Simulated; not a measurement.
**Ag chain started as a zigzag: period, moment and channels by functional**

How many channels does the Ag chain started as a zigzag carry, and how sure is the answer?

Program: an electronic-structure code. Level of theory: DFT PBE, plane waves, PAW; relaxation of a chain's period, in the first sound run; inputs show where later runs differ. Results are calculated unless marked as measured.

Report form: the programs' logs are mostly left out.

### 1. Starting point

The cell holds 2 atoms: 2 Ag. Its edges and angles: a = 9.000 Å, b = 7.500 Å, c = 4.865 Å, α = 90.0°, β = 90.0°, γ = 90.0°. Vacuum lies along a and b. The structure's axis is c.

As a file:

```cif
data_structure
_symmetry_space_group_name_H-M 'P 1'
_symmetry_Int_Tables_number 1
_cell_length_a 9.0000
_cell_length_b 7.5000
_cell_length_c 4.8650
_cell_angle_alpha 90.000
_cell_angle_beta 90.000
_cell_angle_gamma 90.000
_cell_volume 328.39
loop_
_atom_site_label
_atom_site_type_symbol
_atom_site_fract_x
_atom_site_fract_y
_atom_site_fract_z
_atom_site_occupancy
Ag1 Ag 0.42814 0.50000 0.00000 1
Ag2 Ag 0.57186 0.50000 0.50000 1
```

### 2. Relaxation of atoms and period, level PBE, cutoff 420 eV

Band widths follow the bond lengths, so the chain is relaxed first. The atoms and the third cell vector are free; the box across stays fixed as vacuum. Moments are seeded so that a magnetic state can form if it lies lower. A Fermi-Dirac smearing is set since the result may be a metal. The pressure printed is a third of the stress's trace over the whole box, vacuum included; only the stress along the axis is relaxed.

The input, input.yaml:

```yaml
crystal:
  lattice:
    - [9.0, 0.0, 0.0]
    - [0.0, 7.5, 0.0]
    - [0.0, 0.0, 4.8650412367]
  atoms:
    - { symbol: Ag, position: [0.428144769, 0.5, 0.0], spin: 0.5 }
    - { symbol: Ag, position: [0.571855231, 0.5, 0.5], spin: 0.5 }
magnetization:
  spin_polarized: true
kpoints:
  mp_grid: { grid: [1, 1, 17] }
scf:
  occupations: { method: fermi_dirac, width: 0.05 }
hamiltonian:
  xc: pbe
relax:
  cell: { fix: [a, b, alpha, beta, gamma] }
  max_steps: 60
```

The run is started by

```console
$ dft run input.yaml --threads 4 --pin off --max-ram 8192MiB --backend cpu --events-out ev --progress --plain --runs-dir out
```

Wall time 41 s (4 threads of Arm Neoverse V1, shared host); peak memory 0.62 GiB; 2.6 min of CPU time.

Step by step:

| step | energy less that of the first step (eV) | largest force component (eV/Å) | pressure (GPa) | volume (Å³) |
| --- | --- | --- | --- | --- |
| 1 | 0.0000 | 0.3588 | -0.48 | 328.39 |
| 2 | -0.0510 | 0.0526 | -0.22 | 322.91 |
| 3 | -0.0611 | 0.0979 | -0.07 | 317.24 |
| 4 | -0.0722 | 0.0943 | -0.05 | 310.72 |
| 5 | -0.0916 | 0.0147 | -0.09 | 294.30 |
| 6 | -0.1016 | 0.0707 | -0.16 | 278.28 |
| 7 | -0.1123 | 0.0602 | -0.16 | 262.27 |
| 8 | -0.1265 | 0.0937 | -0.24 | 246.66 |
| 9 | -0.2024 | 0.1099 | -0.42 | 231.02 |
| 10 | -0.3507 | 0.1348 | -0.66 | 215.12 |
| 11 | -0.4824 | 0.6700 | 0.05 | 199.05 |
| 12 | -0.6043 | 0.4048 | -0.23 | 182.82 |
| 13 | -0.1235 | 1.5056 | 4.15 | 166.44 |
| 14 | -0.6208 | 0.2284 | 0.01 | 187.64 |
| 15 | -0.6326 | 0.0009 | 0.03 | 184.35 |
| 16 | -0.6326 | 0.0010 | 0.01 | 184.62 |
| 17* | -0.6295 | 0.0008 | -0.01 | 184.62 |

Relaxation steps marked * repeat the geometry before them on a plane-wave basis chosen anew for their cell, so energy and pressure can jump there. Relaxation step 13 was tried and not accepted.

The run keeps the 8 symmetry operations that it works with, so distortions that break them were not tested.

| cell as run | before | after | change |
| --- | --- | --- | --- |
| c (Å) | 4.865 | 2.735 | -43.8 % |

The atoms that moved most (Å, along periodic axes as changes of fractional coordinates times the final cell, across vacuum about the mean position):

| atom | dx | dy | dz | length |
| --- | --- | --- | --- | --- |
| Ag1 | -0.553 | 0.000 | 0.000 | 0.553 |
| Ag2 | 0.553 | 0.000 | 0.000 | 0.553 |

Final coordinates:

```xyz
2
Lattice="9.0000 0.0000 0.0000 0.0000 7.5000 0.0000 0.0000 0.0000 2.7351" Properties=species:S:1:pos:R:3
Ag    3.3000    3.7500    0.0000
Ag    5.7000    3.7500    1.3676
```

This step gave:

| Quantity | Value |
| --- | --- |
| energy at zero smearing | -15179.1456 eV |
| cell length along the wire | 2.735 Å |

The cell's length comes to 2.735 Å with no moment. That is -44 % against the start, more than a small adjustment.

The cell shrank by 43.8 % in its periodic edges. First to last step the energy falls by 0.629 eV, across changes of basis; the largest move, 0.55 Å, is that of Ag1 and 1 other atom alike.

### 3. Bands of the perfect wire, level PBE, cutoff 420 eV

This step: DFT PBE, plane waves, PAW; channels and complex bands of a perfect chain.

At the relaxed period the Bloch states of the perfect chain are found at each energy: those that move forward count the open channels, and those that decay describe how a disturbance dies away inside the wire itself. An energy step of 0.035 eV is under the 0.039 eV that the program asks for its thermal average at 300 K.

The input, input.yaml:

```yaml
crystal:
  lattice:
    - [9.0, 0.0, 0.0]
    - [0.0, 7.5, 0.0]
    - [0.0, 0.0, 2.7351007196]
  atoms:
    - { symbol: Ag, position: [0.366665248, 0.5, 0.0] }
    - { symbol: Ag, position: [0.633334752, 0.5, 0.5] }
kpoints:
  mp_grid: { grid: [1, 1, 30] }
  band_path: { path: ["Γ", Z], npoints: 60 }
scf:
  occupations: { method: fermi_dirac, width: 0.05 }
hamiltonian:
  xc: pbe
output:
  transmission:
    e_range: [-2, 2]
    de: 0.035
    kmesh: [1, 1]
    reduced_basis: true
    leads: [[0, 0]]
  dos: { projected: true, e_range: [-6, 4] }
  write_potential: true
  write_density: true
  volumetric_format: npy
  elf: true
```

It took 27 s on 4 threads; peak memory 0.73 GiB; 95 s of CPU time.

This step gave:

```yaml
energy_at_zero_smearing: -15179.1400 eV
channels_at_the_energy_nearest_the_fermi_level_one_spin: 2
conductance_of_the_lead_as_this_run_defines_it: 2.000 G₀
band_gap: 0 eV
```

Table of open channels of the lead, one spin by energy, zero at the Fermi level:

| energy (eV) | open channels of the lead, one spin |
| --- | --- |
| -2.000 | 1 |
| -1.895 | 1 |
| -1.790 | 1 |
| -1.685 | 1 |
| -1.615 | 1 |
| -1.510 | 1 |
| -1.405 | 1 |
| -1.300 | 1 |
| -1.195 | 1 |
| -1.090 | 1 |
| -0.985 | 1 |
| -0.915 | 1 |
| -0.810 | 1 |
| -0.705 | 1 |
| -0.600 | 1 |
| -0.495 | 1 |
| -0.390 | 1 |
| -0.285 | 2 |
| -0.215 | 2 |
| -0.110 | 2 |
| -0.005 | 2 |
| 0.100 | 2 |
| 0.205 | 2 |
| 0.310 | 2 |
| 0.415 | 2 |
| 0.485 | 2 |
| 0.590 | 2 |
| 0.695 | 2 |
| 0.800 | 2 |
| 0.905 | 2 |
| 1.010 | 2 |
| 1.115 | 2 |
| 1.185 | 2 |
| 1.290 | 2 |
| 1.395 | 2 |
| 1.500 | 2 |
| 1.605 | 2 |
| 1.710 | 2 |
| 1.815 | 2 |
| 1.885 | 2 |

The slowest values at each energy, most degenerate partners merged, listed up to 1.5 1/Å. Table of Im kz of the slowest decaying states by energy, zero at the Fermi level:

| energy (eV) | decay 1 (Å⁻¹) | decay 2 (Å⁻¹) | decay 3 (Å⁻¹) | decay 4 (Å⁻¹) |
| --- | --- | --- | --- | --- |
| -2.000 | 0.316 | 0.368 | 0.377 | 0.485 |
| -1.790 | 0.359 | 0.410 | 0.433 | 0.478 |
| -1.615 | 0.385 | 0.431 | 0.466 | 0.479 |
| -1.405 | 0.408 | 0.445 | 0.450 | 0.526 |
| -1.195 | 0.414 | 0.424 | 0.464 | 0.567 |
| -0.985 | 0.373 | 0.435 | 0.472 | 0.603 |
| -0.810 | 0.329 | 0.441 | 0.476 | 0.623 |
| -0.600 | 0.257 | 0.444 | 0.477 | 0.634 |
| -0.390 | 0.142 | 0.443 | 0.474 | 0.643 |
| -0.215 | 0.440 | 0.469 | 0.649 | 0.710 |
| -0.005 | 0.433 | 0.459 | 0.653 | 0.735 |
| 0.205 | 0.423 | 0.446 | 0.656 | 0.757 |
| 0.415 | 0.408 | 0.429 | 0.656 | 0.778 |
| 0.590 | 0.393 | 0.411 | 0.655 | 0.795 |
| 0.800 | 0.371 | 0.385 | 0.652 | 0.813 |
| 1.010 | 0.344 | 0.354 | 0.647 | 0.831 |
| 1.185 | 0.316 | 0.323 | 0.641 | 0.845 |
| 1.395 | 0.275 | 0.277 | 0.632 | 0.860 |
| 1.605 | 0.216 | 0.221 | 0.621 | 0.837 |
| 1.815 | 0.121 | 0.140 | 0.607 | 0.806 |

Electronic bands along the path, in eV, zero at the Fermi level:

| point | band 16 | band 17 | band 18 | band 19 | band 20 | band 21 | band 22 | band 23 |
| --- | --- | --- | --- | --- | --- | --- | --- | --- |
| Γ | -2.88 | -2.85 | -2.71 | -2.40 | -0.30 | 1.91 | 1.95 | 4.31 |
| halfway | -3.06 | -3.03 | -3.03 | -1.83 | 0.96 | 3.62 | 3.70 | 5.55 |
| Z | -3.11 | -2.53 | -2.53 | 2.50 | 2.50 | 5.31 | 5.31 | 7.36 |

ELF in the ca plane at fractional y = 0.500, with atoms of Ag within 0.2 Å of it. It is the smooth field of the valence electrons, not physical close to the nuclei.

Values, 24 rows by 14 columns, each cell a mean:
```
0.00 0.00 0.00 0.00 0.00 0.00 0.00 0.00 0.00 0.00 0.00 0.00 0.00 0.00
0.03 0.03 0.03 0.03 0.03 0.03 0.03 0.03 0.03 0.03 0.03 0.03 0.03 0.03
0.10 0.10 0.10 0.09 0.09 0.08 0.08 0.08 0.08 0.08 0.09 0.09 0.10 0.10
0.14 0.14 0.14 0.13 0.12 0.12 0.11 0.11 0.11 0.12 0.12 0.13 0.14 0.14
0.18 0.17 0.16 0.15 0.14 0.14 0.14 0.14 0.14 0.14 0.14 0.15 0.16 0.17
0.19 0.19 0.18 0.18 0.19 0.20 0.22 0.22 0.22 0.20 0.19 0.18 0.18 0.19
0.19 0.19 0.20 0.24 0.31 0.38 0.43 0.45 0.43 0.38 0.31 0.24 0.20 0.19
0.19 0.19 0.23 0.36 0.48 0.58 0.66 0.69 0.66 0.58 0.48 0.36 0.23 0.19
0.18 0.18 0.26 0.41 0.56 0.68 0.81 0.86 0.81 0.68 0.56 0.41 0.26 0.18
0.19 0.18 0.22 0.34 0.48 0.59 0.67 0.70 0.67 0.59 0.48 0.34 0.22 0.18
0.21 0.19 0.18 0.22 0.30 0.38 0.43 0.45 0.43 0.38 0.30 0.22 0.18 0.19
0.21 0.20 0.19 0.18 0.18 0.21 0.23 0.24 0.23 0.21 0.18 0.18 0.19 0.20
0.33 0.32 0.28 0.22 0.19 0.18 0.20 0.21 0.20 0.18 0.19 0.22 0.28 0.32
0.59 0.57 0.51 0.40 0.28 0.19 0.18 0.20 0.18 0.19 0.28 0.40 0.51 0.57
0.82 0.77 0.66 0.54 0.40 0.25 0.18 0.18 0.18 0.25 0.40 0.54 0.66 0.77
0.80 0.75 0.65 0.54 0.40 0.25 0.18 0.18 0.18 0.25 0.40 0.54 0.65 0.75
0.56 0.54 0.49 0.40 0.29 0.21 0.19 0.19 0.19 0.21 0.29 0.40 0.49 0.54
0.31 0.30 0.27 0.23 0.19 0.19 0.19 0.19 0.19 0.19 0.19 0.23 0.27 0.30
0.17 0.17 0.16 0.16 0.16 0.17 0.18 0.19 0.18 0.17 0.16 0.16 0.16 0.17
0.12 0.12 0.13 0.13 0.14 0.15 0.16 0.16 0.16 0.15 0.14 0.13 0.13 0.12
0.10 0.10 0.10 0.10 0.11 0.12 0.12 0.13 0.12 0.12 0.11 0.10 0.10 0.10
0.06 0.06 0.06 0.06 0.06 0.06 0.06 0.06 0.06 0.06 0.06 0.06 0.06 0.06
0.01 0.01 0.01 0.01 0.01 0.01 0.01 0.01 0.01 0.01 0.01 0.01 0.01 0.01
0.00 0.00 0.00 0.00 0.00 0.00 0.00 0.00 0.00 0.00 0.00 0.00 0.00 0.00
```
Columns run along c (2.7 Å), rows up along a (9.0 Å). Atoms in or near the plane, at fractional coordinates: Ag at (0.00, 0.37), Ag at (0.50, 0.63).

Electrostatic potential energy in the ca plane at fractional y = 0.500, with atoms of Ag within 0.2 Å of it. With pseudopotentials it is smooth inside the atoms' cores, unlike the true potential.

Ten even steps from '0' (-41 eV) to '9' (4 eV), each cell a mean:
```
99999999999999
99999999999999
99999999999999
99999999999999
99999999999999
99998888888999
99876543456789
98753100013578
88641000001468
98753100013578
99876433346789
88888887888888
56678999998766
11246889886421
00024688864200
00024788874200
12346899986432
66788999998876
99999999999999
99999999999999
99999999999999
99999999999999
99999999999999
99999999999999
```
Columns run along c (2.7 Å; values clipped at the 3rd and 97th percentile), rows up along a (9.0 Å). Atoms in or near the plane, at fractional coordinates: Ag at (0.00, 0.37), Ag at (0.50, 0.63).

Valence density in the ca plane at fractional y = 0.500, with atoms of Ag within 0.2 Å of it. It is the smooth field of the valence electrons, not physical close to the nuclei.

Ten steps, logarithmic in the rise over the least value, from '_' (0 e/Å³) to '@' (20 e/Å³), each cell a mean:
```
____________________________
____________________________
____________________________
____________________________
____________________________
______......::::::......____
......::--==++++++==--::....
....::==**##%%%%%%##**==::..
..::--++##%%@@@@@@%%##++--::
....::==**##%%@@%%##**==::..
......::--++++**++++--::....
........::::::::::::::......
====--::::..........::::--==
####**++--::......::--++**##
@@@@%%##++--::..::--++##%%@@
@@@@%%##==--::..::--==##%%@@
####**==--::......::--==**##
----::::....______....::::--
....______________________..
____________________________
____________________________
____________________________
____________________________
____________________________
```
Columns run along c (2.7 Å), rows up along a (9.0 Å). Atoms in or near the plane, at fractional coordinates: Ag at (0.00, 0.37), Ag at (0.50, 0.63).

By hand: the program gives 2.2957 × 10^14 S/m² over the cell's cross-section of 67.50 Å² = 6.750 × 10^-19 m², so one cell conducts 1.550 × 10^-4 S. Divided by G0 = 2e²/h = 7.748 × 10^-5 S this is 2.00 G0, a resistance of 6.45 kΩ.

At the computed energy nearest the Fermi level there are 2 channels a spin, and the thermal average gives 2.00 G₀.

### 4. Relaxation of atoms and period

This step: DFT LDA, plane waves, PAW; relaxation of a chain's period.

The relaxation is repeated under another functional. LDA has no gradient terms and tends to overbind, so it marks the short end of the likely bond lengths.

The input, input.yaml:

```yaml
crystal:
  lattice:
    - [9.0, 0.0, 0.0]
    - [0.0, 7.5, 0.0]
    - [0.0, 0.0, 4.8650412367]
  atoms:
    - { symbol: Ag, position: [0.428144769, 0.5, 0.0], spin: 0.5 }
    - { symbol: Ag, position: [0.571855231, 0.5, 0.5], spin: 0.5 }
magnetization:
  spin_polarized: true
kpoints:
  mp_grid: { grid: [1, 1, 17] }
scf:
  occupations: { method: fermi_dirac, width: 0.05 }
hamiltonian:
  xc: lda
relax:
  cell: { fix: [a, b, alpha, beta, gamma] }
  max_steps: 60
```

Wall time 29 s (4 threads); peak memory 0.57 GiB; 1.8 min of CPU time.

The steps of the relaxation:

| step | energy less that of the first step (eV) | largest force component (eV/Å) | pressure (GPa) | volume (Å³) |
| --- | --- | --- | --- | --- |
| 1 | 0.0000 | 0.7705 | -0.89 | 328.39 |
| 2 | -0.2107 | 0.0630 | -0.32 | 318.74 |
| 3 | -0.2339 | 0.2132 | -0.03 | 310.29 |
| 4 | -0.2586 | 0.1763 | -0.03 | 302.51 |
| 5 | -0.2932 | 0.0663 | -0.08 | 286.09 |
| 6 | -0.3158 | 0.1071 | -0.23 | 269.79 |
| 7 | -0.3463 | 0.0389 | -0.22 | 253.54 |
| 8 | -0.3963 | 0.0644 | -0.39 | 237.13 |
| 9 | -0.5593 | 0.1129 | -0.67 | 221.13 |
| 10 | -0.7884 | 0.0877 | -0.95 | 205.12 |
| 11 | -1.0595 | 0.1226 | -0.75 | 189.31 |
| 12 | -1.1501 | 0.4100 | -0.02 | 173.90 |
| 13 | -1.1769 | 0.0758 | 0.15 | 176.34 |
| 14 | -1.1778 | 0.0001 | 0.00 | 176.99 |
| 15* | -1.1764 | 0.0001 | 0.00 | 176.99 |

Relaxation steps marked * repeat the geometry before them on a plane-wave basis chosen anew for their cell, so energy and pressure can jump there.

Forces are held to the 8 operations that the run works with; a distortion that breaks them can't arise in this run.

| cell as run | before | after | change |
| --- | --- | --- | --- |
| c (Å) | 4.865 | 2.622 | -46.1 % |

The atoms that moved most (Å, along periodic axes as changes of fractional coordinates times the final cell, across vacuum about the mean position):

| atom | dx | dy | dz | length |
| --- | --- | --- | --- | --- |
| Ag1 | -0.510 | 0.000 | 0.000 | 0.510 |
| Ag2 | 0.510 | 0.000 | 0.000 | 0.510 |

The relaxed structure:

```cif
data_structure
_symmetry_space_group_name_H-M 'P 1'
_symmetry_Int_Tables_number 1
_cell_length_a 9.0000
_cell_length_b 7.5000
_cell_length_c 2.6221
_cell_angle_alpha 90.000
_cell_angle_beta 90.000
_cell_angle_gamma 90.000
_cell_volume 176.99
loop_
_atom_site_label
_atom_site_type_symbol
_atom_site_fract_x
_atom_site_fract_y
_atom_site_fract_z
_atom_site_occupancy
Ag1 Ag 0.37152 0.50000 0.00000 1
Ag2 Ag 0.62848 0.50000 0.50000 1
```

The cell's length comes to 2.622 Å, -4.1 % against the first run, with no moment. That is -46 % against the start, more than a small adjustment.

### 5. The perfect wire, level LDA, cutoff 420 eV

This step: DFT LDA, plane waves, PAW; channels and complex bands of a perfect chain.

The channels are counted again under LDA, at the period that it gave.

The input, input.yaml:

```yaml
crystal:
  lattice:
    - [9.0, 0.0, 0.0]
    - [0.0, 7.5, 0.0]
    - [0.0, 0.0, 2.62211272]
  atoms:
    - { symbol: Ag, position: [0.371517064, 0.5, 0.0] }
    - { symbol: Ag, position: [0.628482936, 0.5, 0.5] }
kpoints:
  mp_grid: { grid: [1, 1, 31] }
  band_path: { path: ["Γ", Z], npoints: 60 }
scf:
  occupations: { method: fermi_dirac, width: 0.05 }
hamiltonian:
  xc: lda
output:
  transmission:
    e_range: [-2, 2]
    de: 0.035
    kmesh: [1, 1]
    reduced_basis: true
    leads: [[0, 0]]
  dos: { projected: true, e_range: [-6, 4] }
```

Run time: 25 s. Hardware: 4 threads; peak memory 0.7 GiB; 90 s of CPU time.

At the computed energy nearest the Fermi level there are 2 channels a spin, and the thermal average gives 2.00 G₀.

### 6. Relaxing the period, cutoff 500 eV

This step: DFT r2SCAN, plane waves, PAW; relaxation of a chain's period.

The relaxation is repeated under another functional. r2SCAN also reads the kinetic-energy density; it often gives larger moments and wider gaps than PBE, at a higher cost. Against the first PBE run of this kind, the cutoff is 500 eV against 420.

The input, input.yaml:

```yaml
crystal:
  lattice:
    - [9.0, 0.0, 0.0]
    - [0.0, 7.5, 0.0]
    - [0.0, 0.0, 4.8650412367]
  atoms:
    - { symbol: Ag, position: [0.428144769, 0.5, 0.0], spin: 0.5 }
    - { symbol: Ag, position: [0.571855231, 0.5, 0.5], spin: 0.5 }
magnetization:
  spin_polarized: true
kpoints:
  mp_grid: { grid: [1, 1, 17] }
scf:
  occupations: { method: fermi_dirac, width: 0.05 }
hamiltonian:
  xc: r2scan
relax:
  cell: { fix: [a, b, alpha, beta, gamma] }
  max_steps: 60
```

It took 2.8 min on 4 threads; peak memory 1.3 GiB; 11 min of CPU time.

The steps of the relaxation:

| step | energy less that of the first step (eV) | largest force component (eV/Å) | pressure (GPa) | volume (Å³) |
| --- | --- | --- | --- | --- |
| 1 | 0.0000 | 0.5030 | -0.64 | 328.39 |
| 2 | -0.0992 | 0.0592 | -0.27 | 320.77 |
| 3 | -0.1163 | 0.1544 | -0.05 | 313.30 |
| 4 | -0.1342 | 0.1578 | -0.03 | 305.67 |
| 5 | -0.1652 | 0.0797 | -0.21 | 289.66 |
| 6 | -0.1864 | 0.1183 | -0.24 | 273.89 |
| 7 | -0.2120 | 0.0183 | -0.18 | 257.89 |
| 8 | -0.2409 | 0.0872 | -0.29 | 242.04 |
| 9 | -0.3531 | 0.1227 | -0.51 | 226.24 |
| 10 | -0.5280 | 0.1163 | -0.76 | 210.25 |
| 11 | -0.7310 | 0.1383 | -0.57 | 194.25 |
| 12 | -0.8123 | 0.2120 | 0.15 | 178.23 |
| 13 | -0.8286 | 0.0004 | -0.02 | 182.07 |
| 14 | -0.8286 | 0.0018 | 0.00 | 181.82 |
| 15* | -0.8266 | 0.0020 | -0.01 | 181.82 |

Relaxation steps marked * repeat the geometry before them on a plane-wave basis chosen anew for their cell, so energy and pressure can jump there.

Forces are held to the 8 operations that the run works with; a distortion that breaks them can't arise in this run.

| cell as run | before | after | change |
| --- | --- | --- | --- |
| c (Å) | 4.865 | 2.694 | -44.6 % |

The atoms that moved most (Å, along periodic axes as changes of fractional coordinates times the final cell, across vacuum about the mean position):

| atom | dx | dy | dz | length |
| --- | --- | --- | --- | --- |
| Ag1 | -0.537 | 0.000 | 0.000 | 0.537 |
| Ag2 | 0.537 | 0.000 | 0.000 | 0.537 |

Final coordinates:

```xyz
2
Lattice="9.0000 0.0000 0.0000 0.0000 7.5000 0.0000 0.0000 0.0000 2.6937" Properties=species:S:1:pos:R:3
Ag    3.3160    3.7500    0.0000
Ag    5.6840    3.7500    1.3468
```

The cell's length comes to 2.694 Å, -1.5 % against the first run, with no moment. That is -45 % against the start, more than a small adjustment.

### 7. Bands of the perfect wire, level r2SCAN, cutoff 500 eV

This step: DFT r2SCAN, plane waves, PAW; channels and complex bands of a perfect chain.

The channels are counted again under r2SCAN, at the period that it gave. Its window is narrower, to save time.

The input, input.yaml:

```yaml
crystal:
  lattice:
    - [9.0, 0.0, 0.0]
    - [0.0, 7.5, 0.0]
    - [0.0, 0.0, 2.6936688932]
  atoms:
    - { symbol: Ag, position: [0.368444943, 0.5, 0.0] }
    - { symbol: Ag, position: [0.631555057, 0.5, 0.5] }
kpoints:
  mp_grid: { grid: [1, 1, 30] }
  band_path: { path: ["Γ", Z], npoints: 60 }
scf:
  occupations: { method: fermi_dirac, width: 0.05 }
hamiltonian:
  xc: r2scan
output:
  transmission:
    e_range: [-0.7, 0.7]
    de: 0.035
    kmesh: [1, 1]
    reduced_basis: true
    leads: [[0, 0]]
  dos: { projected: true, e_range: [-6, 4] }
```

Run time: 21 s. Hardware: 4 threads; peak memory 0.99 GiB; 75 s of CPU time.

At the computed energy nearest the Fermi level there are 2 channels a spin, and the thermal average gives 2.00 G₀.

[end of part 1 of 2]

[Logs are printed without paths, hosts, clocks, repeated set-up lines and the standing remarks that a program may print on its own settings, such as how far it seeks lower states.]

[Hosts, paths, dates, database ids (printed as entryN), source tags and the programs' standing remarks are cut or masked in the printed files.]
